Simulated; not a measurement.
## Band gap of Ge2H (hydrogen-terminated (111) film, 4 layers) from density functionals to GW

What gap does each level of theory give for Ge2H (hydrogen-terminated (111) film, 4 layers), and in what time?

Program: an electronic-structure code. Level of theory: density functionals, hybrids and G0W0, plane waves, PAW. Results are calculated unless marked as measured.

**1. The starting structure**

The cell holds 6 atoms: 4 Ge and 2 H. Cell: a = 4.001 Å, b = 4.001 Å, c = 37.400 Å, α = 90.0°, β = 90.0°, γ = 120.0°. It derives from Ge. Vacuum lies along c.

The structure was relaxed with PBEsol (ions only). The runs that relaxed it are not among those shown. The Coulomb interaction is cut off across the vacuum.

The logs state that the PAW files were generated under PBE.

**2. PBEsol on the 6×6×1 mesh**

Levels along a band path and on the mesh show where this functional puts the band edges.

This step: DFT, PBEsol, plane waves, PAW; PAW set soft_1.

Input file input.yaml:

```yaml
crystal:
  lattice:
    - [4.000810168, 0.0, 0.0]
    - [-2.000405084, 3.4648032412, 0.0]
    - [0.0, 0.0, 37.4]
  atoms:
    - { symbol: Ge, position: [0.3333333333, 0.6666666667, 0.4465588869] }
    - { symbol: Ge, position: [0.0, 0.0, 0.4674390571] }
    - { symbol: Ge, position: [0.0, 0.0, 0.5325609429] }
    - { symbol: Ge, position: [0.6666666667, 0.3333333333, 0.5534411131] }
    - { symbol: H, position: [0.3333333333, 0.6666666667, 0.405070777] }
    - { symbol: H, position: [0.6666666667, 0.3333333333, 0.594929223] }
  periodic: [true, true, false]
kpoints:
  mp_grid: { grid: [6, 6, 1] }
  band_path:
    path:
      - [0, 0, 0]
      - [0.5, 0, 0]
      - [0.3333333333333, 0.3333333333333, 0]
      - [0, 0, 0]
    npoints: 10
hamiltonian:
  xc: pbesol
  pseudopotentials: { kind: paw, paw: { folder: soft_1 }, xc_functional: pbe }
scf:
  occupations: { method: fermi_dirac, width: 0.02 }
  n_extra_bands: 6
output:
  eigenvalues: true
  forces: true
  stress: true
  write_density: true
  write_potential: true
  elf: true
  volumetric_format: npy
```

Started as:

```bash
$ dft run input.yaml --threads 3 --pin off --max-ram 92160MiB --backend cuda --events-out ev --progress --plain --runs-dir out --devices 1 --max-vram 13GiB
```

Numbers of over 12 decimals in the logs are rounded to 6 here.

The program printed:

```text
scf.n_extra_bands = 6 over 29 filled bands (N_el = 58.0): the run solves 35 bands
GPUs: using 1 of 1 available (devices: 1).
Engine: dft, x86_64-unknown-linux-gnu
Pseudopotentials: kind: paw
Pseudopotential: Ge, paw, valence charge 14, recommended cutoff 420 eV (normal), soft_1/Ge.paw
Pseudopotential: H, paw, valence charge 1, recommended cutoff 420 eV (normal), soft_1/H.paw
Functional definition: PBEsol
  exchange = pbesol_x
  correlation = pbesol_c
device memory: the entry about to start is reckoned to put 6.0 GiB on a device that reports 42.2 GiB free (of which the cap on the GPU budget leaves the run 13.0 GiB)
GPU FFT provider: cuFFT
GPU libraries: cuBLAS 13.8.2, cuFFT 12.4.0, cuSOLVER 12.3.4
Crystal: 6 atoms, lattice volume = 518.440 Å³
Basis set: ecut = 420 eV, 10229 PW (Γ), exchange–correlation on 54×54×500 points (8 copies of the dense FFT grid, shifted against one another)
Bands: 35, of which v1, the nominal top of the filled ones, is band 29 counted from 1 (28 counted from 0)
Symmetry: 12 space group operations
Space group: P-3m1 (ITA 164), of the structure as read, at distance tolerance 8.0e-5 Å
k-points: 7 of 36
Non-local potential: Ge, projectors of the file, l = 0: 2, l = 1: 2, l = 2: 3, l = 3: 1
Non-local potential: H, projectors of the file, l = 0: 2, l = 1: 1
PAW form: soft (Blöchl's): semilocal exchange-correlation on the pseudo side does not see the compensation charge
PAW frozen core: Ge, regenerated for the run's functional, and the local potential with it (the file was generated under x = pbe(κ = 0.804, μ = 0.219515), c = pbe(β = 0.066725))
PAW one-centre angular grid: Ge, 590 points (default); XC on 64 Gauss nodes
PAW one-centre angular grid: H, 110 points (default); XC on 64 Gauss nodes
Initial density: superposition of atomic densities (neutral atoms: chi_scale 0, normalization atom)
Initial wavefunctions: pseudopotential atomic-orbital guess
GPU buffer pool allocated for 182250 grid points (all kernels)
GPU transforms: local potential and band sums: pruned to the plane-wave sphere, on 27×27×250
Functional: x = pbesol(κ = 0.804, μ = 0.123457), c = pbesol(β = 0.046)
SCF iter   1: F=—  HF=-17045.284846 eV  |F-HF|=—  |Δ(HF+E_count)|=         —  Δρ=2.21e-2  dr2=2.15e0  ethr=3.10e-3  ⟨swp⟩=11.9  Hψ=1322  notcnv=0
preconditioner: auto → Resta (q_TF=auto, 1.894 Å⁻¹)  ε∞=1.3  [insulator: Δε(μ)=0.803 eV  Ē_g=21.935 eV  σ=0.020 eV  W_gap=1.00  n_scr=64 (ndim 8)  ℏωp=12.4 eV  f_vac=0.754  D(μ)=0.00/eV (n_scr^D=0)  ε∞_Penn≈1.3  vacuum switching on, ρ_ref=3.5e-2 e/Å³]
SCF iter   2: F=—  HF=-17044.795117 eV  |F-HF|=—  |Δ(HF+E_count)|=   4.90e-1  Δρ=9.69e-3  dr2=4.01e-1  ethr=3.10e-3  ⟨swp⟩=3.1  Hψ=384  notcnv=0  defer=11
SCF iter   3: F=—  HF=-17044.711727 eV  |F-HF|=—  |Δ(HF+E_count)|=   8.34e-2  Δρ=1.44e-3  dr2=3.57e-2  ethr=6.91e-4  ⟨swp⟩=4.4  Hψ=402  notcnv=0  defer=11
SCF iter   4: F=—  HF=-17044.704873 eV  |F-HF|=—  |Δ(HF+E_count)|=   6.85e-3  Δρ=7.73e-4  dr2=4.83e-3  ethr=6.16e-5  ⟨swp⟩=4.1  Hψ=405  notcnv=0  defer=11
SCF iter   5: F=—  HF=-17044.704324 eV  |F-HF|=—  |Δ(HF+E_count)|=   5.49e-4  Δρ=2.35e-4  dr2=1.59e-4  ethr=8.33e-6  ⟨swp⟩=3.0  Hψ=372  notcnv=0  defer=11
SCF iter   6: F=—  HF=-17044.704349 eV  |F-HF|=—  |Δ(HF+E_count)|=   2.54e-5  Δρ=4.35e-5  dr2=7.13e-6  ethr=2.74e-7  ⟨swp⟩=2.4  Hψ=434  notcnv=0  defer=11
SCF iter   7: F=—  HF=-17044.704429 eV  |F-HF|=—  |Δ(HF+E_count)|=   7.99e-5  Δρ=9.65e-6  dr2=3.58e-7  ethr=1.23e-8  ⟨swp⟩=3.1  Hψ=490  notcnv=0  defer=11
SCF iter   8: F=-17044.704429 eV  HF=-17044.704429 eV  |F-HF|=1.26e-9  |Δ(HF+E_count)|=   1.32e-7  Δρ=2.99e-6  dr2=4.26e-8  ethr=1.72e-10  ⟨swp⟩=24.7  Hψ=2751  notcnv=0
SCF 1 converged in 8 iterations: F = -17044.704429 eV  dr2 = 4.26e-8
[...]
device memory: the entry about to start is reckoned to put 4.1 GiB on a device that reports 50.2 GiB free (of which the cap on the GPU budget leaves the run 13.0 GiB)
NSCF: frozen V_eff on 31 k-points
WARN: The output density's exchange-correlation potential varies sharply where the density is thin. Do not read a vacuum level from v_tot or v_xc, or from such a field of the output density. On a cell that repeats whose density bears no net charge and no dipole along the vacuum's axis use v_es (v_loc + v_h of the components); under efield.dipole_correction with no amplitude use v_es + v_field, which holds any externa [...]
SCF converged after 8 iterations
Free energy (F): -17044.704429 eV
Harris-Foulkes:  -17044.704429 eV  (|F-HF|=1.26e-9)
Internal energy: -17044.704429 eV  (E = F + TS)
E sigma→0 (E₀):  -17044.704429 eV
Fermi energy:    -4.179676 eV
--- Per-component energies (eV) ---
  E_band       = -1329.047443
  E_kinetic    = 396.965151
  E_local      = -168907.800054  (includes V_loc(G=0)·N_el)
  E_nonlocal   = 881.568723
  E_hartree    = 83877.828160
  E_xc         = -300.381605
  E_vxc        = -281.517103  (∫ρ·V_xc dr)
  E_paw        = -7893.925964  (= ΣΔE_a)
  E_vpaw       = -1173.928029  (= ΣTr[D̂ρ^β])
  E_aug_tail   = -0.001730  (compensation charges beyond the density's cutoff)
  E_ewald      = 74897.371140
  E_core_change = 3.671751  (= ΣΔE_core)
  E_smearing   = -0.000000  (= −TS)
  E_closure    = 0.000000  (closes the sum)
  Σ components = -17044.704429   (vs F -17044.704429, Δ=0.00e0)
--- Forces (eV/Å), atoms counted from 1 ---
  atom   1  Ge     0.00000000    -0.00000000     0.00082660
  atom   2  Ge    -0.00000000     0.00000000     0.00823619
  atom   3  Ge    -0.00000000    -0.00000000    -0.00823619
  atom   4  Ge     0.00000000     0.00000000    -0.00082660
  atom   5  H      0.00000000     0.00000000    -0.00303679
  atom   6  H      0.00000000    -0.00000000     0.00303679
  max |Σ_I F_I| component: 1.82e-17 eV/Å
--- 2D stress c σ (N/m, compression-positive) ---
        0.192255       0.000000       0.000000
        0.000000       0.192255       0.000000
        0.000000       0.000000       0.000000
  P = ½ c Tr σ = 0.1923 N/m
--- Band table (eV; the first three rows and the last of 7) ---
  k-point 0: bands = [... 25 lower, -5.2810, -5.2810, -4.5421, -4.5421, -3.8312, -3.4837, -1.3400 (-1.3400°), -1.0520, ... 2 higher]
  k-point 1: bands = [... 25 lower, -6.6205, -6.1343, -5.8572, -5.0221, -2.4685, -2.4607, -1.2975 (-1.2975°), -0.7205 (-0.7205°), ... 2 higher]
  k-point 2: bands = [... 25 lower, -7.8785, -6.6173, -6.4704, -5.7405, -3.0474, -2.8085, -1.5373, -0.4945 (-0.4944°), ... 2 higher]
  k-point 6: bands = [... 25 lower, -8.6477, -7.6997, -7.6997, -6.7998, -1.4792, -1.4054, -1.4054, 1.0308, ... 2 higher]
  ° read free of the cell's end (the report's vacuum.weakly_bound_levels)
```

Wall time 18 s (1 × NVIDIA H100 80GB HBM3 (shared by 6 runs) with 3 threads of AMD EPYC 7R13 (Zen 3), shared host); peak memory 1.1 GiB.

This step gave:

```
filled bands                    : 29
gap                             : 0.7109 eV
valence top at                  : Γ
conduction bottom at            : Γ
least direct gap                : 0.7109 eV
cell height                     : 37.40 Å
thickness between outer atoms   : 7.101 Å
ionisation potential (top face) : 4.542 eV
electron affinity (top face)    : 3.831 eV
```

Over mesh and path the gap is 0.711 eV, direct, at k = Γ. The program's warnings for this run: xc potential rough in thin density.

**3. PBEsol+SOC on the 6×6×1 mesh**

This run has two-component orbitals with spin-orbit coupling.

This step: DFT, PBEsol with spin-orbit coupling, plane waves, PAW; PAW set soft_1.

Changes to input.yaml since step 2:

```diff
@@ -16,14 +16,13 @@
   band_path:
-    path:
-      - [0, 0, 0]
-      - [0.5, 0, 0]
-      - [0.3333333333333, 0.3333333333333, 0]
-      - [0, 0, 0]
-    npoints: 10
+    path: [[0.0, 0.0, 0.0], [0.5, 0.0, 0.0], [0.3333333333, 0.3333333333, 0.0]]
+    npoints: 1
 hamiltonian:
   xc: pbesol
-  pseudopotentials: { kind: paw, paw: { folder: soft_1 }, xc_functional: pbe }
+  pseudopotentials: { kind: paw_fr, paw: { folder: soft_1 }, xc_functional: pbe }
 scf:
   occupations: { method: fermi_dirac, width: 0.02 }
-  n_extra_bands: 6
+  n_extra_bands: 12
+magnetization:
+  noncollinear: true
+  spin_orbit: true
 output:
@@ -32,5 +31 @@
   stress: true
-  write_density: true
-  write_potential: true
-  elf: true
-  volumetric_format: npy
```

The program printed:

```text
[...]
GPUs: using 1 of 1 available (devices: 1).
[...]
non-collinear run that drives no moment, with spin-orbit: no starting moment large enough to seed its density (crystal.atoms[].spin), no starting occupations that ask for one, no magnetisation constraint and no magnetic field, so the semilocal B_xc is pinned to zero
[...]
GPU FFT provider: cuFFT
GPU libraries: cuBLAS 13.8.2, cuFFT 12.4.0, cuSOLVER 12.3.4
Crystal: 6 atoms, lattice volume = 518.440 Å³
Basis set: ecut = 420 eV, 10229 PW (Γ), exchange–correlation on 54×54×500 points (8 copies of the dense FFT grid, shifted against one another)
Bands: 70, of which v1, the nominal top of the filled ones, is band 58 counted from 1 (57 counted from 0)
Symmetry: 12 space group operations + 12 with time reversal
[...]
k-points: 7 of 36
[...]
atom   3  Ge     0.00000000    -0.00000000    -0.00842061
  atom   4  Ge     0.00000000     0.00000000    -0.00060360
  atom   5  H     -0.00000000     0.00000000    -0.00115844
  atom   6  H     -0.00000000    -0.00000000     0.00115844
  max |Σ_I F_I| component: 1.73e-18 eV/Å
--- 2D stress c σ (N/m, compression-positive) ---
        0.178846       0.000000       0.000000
        0.000000       0.178846       0.000000
        0.000000       0.000000       0.000000
  P = ½ c Tr σ = 0.1788 N/m
--- Band table (eV; the first three rows and the last of 7) ---
  k-point 0: bands = [... 54 lower, -4.6359, -4.6359, -4.4448, -4.4448, -3.8299, -3.8299, -3.4823, -3.4823, ... 8 higher]
  k-point 1: bands = [... 54 lower, -5.8550, -5.8550, -5.0191, -5.0191, -2.4687, -2.4687, -2.4611, -2.4611, ... 8 higher]
  k-point 2: bands = [... 54 lower, -6.4761, -6.4761, -5.7354, -5.7354, -3.0462, -3.0462, -2.8077, -2.8077, ... 8 higher]
  k-point 6: bands = [... 54 lower, -7.6938, -7.6938, -6.7993, -6.7993, -1.4829, -1.4829, -1.4044, -1.4044, ... 8 higher]
  ° read free of the cell's end (the report's vacuum.weakly_bound_levels)
[key lines of the parts left out:]
SCF converged after 9 iterations
Magnetization: |M| = 0.0000 μB,  M = (+0.0000, +0.0000, +0.0000) μB
Free energy (F): -17045.080944 eV
Fermi energy:    -4.137365 eV
```

The job ended after 12 s (1 × NVIDIA H100 80GB HBM3 (shared by 6 runs) with 3 threads; peak memory 1.1 GiB; 11 s of CPU time).

Numbers from this step:

```yaml
gap: 0.6148 eV
valence_top_at: Γ
conduction_bottom_at: Γ
least_direct_gap: 0.6148 eV
cell_height: 37.40 Å
thickness_between_outer_atoms: 7.101 Å
ionisation_potential_top_face: 4.445 eV
electron_affinity_top_face: 3.830 eV
```

Over mesh and listed points the gap is 0.615 eV, direct, at k = Γ. PBEsol+SOC against PBEsol: 0.615 − 0.711 = −0.096 eV, with the same mesh, set of files (read in its fully relativistic form for the spin-orbit run) and cutoff, and both edges at the same k points. The spin-orbit run sees mesh and listed points alone, so its gap is an upper bound: the coupling can move an edge off these points, and the change over the zone, its sign included where it is small, is not known.

**4. HSE06 on the 6×6×1 mesh**

HSE06 mixes in a quarter of exact exchange at short range.

This step: DFT, HSE06, plane waves, PAW; PAW set soft_1.

input.yaml, the sections that differ from step 3:

```yaml
hamiltonian:
  xc: hse06
  pseudopotentials: { kind: paw, paw: { folder: soft_1 } }
scf:
  occupations: { method: fixed }
  n_extra_bands: 6
output:
  eigenvalues: true
# crystal, kpoints: as in step 3
# magnetization: removed
```

The program printed:

```text
[...]
GPUs: using 1 of 1 available (devices: 1).
[...]
davidson cushion auto → on  (no smearing: the cushion is to keep the highest requested band from converging to the state above it; pin scf.eigensolver.cushion to override)
[...]
GPU FFT provider: cuFFT
GPU libraries: cuBLAS 13.8.2, cuFFT 12.4.0, cuSOLVER 12.3.4
Crystal: 6 atoms, lattice volume = 518.440 Å³
Basis set: ecut = 420 eV, 10229 PW (Γ)
[...]
k-point 0: bands = [... 25 lower, -5.7152, -5.7152, -4.9108, -4.9108, -3.4733, -3.0273, -1.0416, -0.6441, ... 2 higher]
  k-point 1: bands = [... 25 lower, -7.0890, -6.7088, -6.3328, -5.4223, -2.1322, -2.0445, -0.8858, -0.4057, ... 2 higher]
  k-point 2: bands = [... 25 lower, -8.6357, -7.1680, -7.0560, -6.2066, -2.7568, -2.4257, -1.1239, -0.1149, ... 2 higher]
  k-point 6: bands = [... 25 lower, -9.4201, -8.4352, -8.4352, -7.3541, -1.0265, -1.0265, -1.0096, 1.4797, ... 2 higher]
  the weakly bound empty levels are not read free of the cell's end (exact_exchange)
[key lines of the parts left out:]
Free energy (F): -17214.813705 eV
Fermi energy:    -4.910842 eV
```

The job ended after 54 s (1 × NVIDIA H100 80GB HBM3 (shared by 6 runs) with 3 threads; peak memory 1.7 GiB).

This step gave:

```
gap                             : 1.438 eV
valence top at                  : Γ
conduction bottom at            : Γ
least direct gap                : 1.438 eV
ionisation potential (top face) : 4.911 eV
electron affinity (top face)    : 3.473 eV
exact-exchange fraction         : 0.25
```

Over mesh and listed points the gap is 1.438 eV, direct, at k = Γ. HSE06 against PBEsol: 1.438 − 0.711 = +0.727 eV, with the same mesh, files and cutoff, and both edges at the same k points.

(Part 1 of 2 ends here.)

[Paths, hosts, dates, memory and timing lines, banners, echoed tables and standing remarks are left out of the program output.]

[Logs are printed without paths, hosts, clocks, repeated set-up lines and the standing remarks that a program may print on its own settings, such as how far it seeks lower states.]

[Runs of the session that timed out or met a known fault of the program may be left out.]

[Cells called generated may have been cut or substituted from an entry of the Crystallography Open Database or the Materials Project.]

[Hosts, paths, dates, database ids (printed as entryN), source tags and the programs' standing remarks are cut or masked in the printed files.]
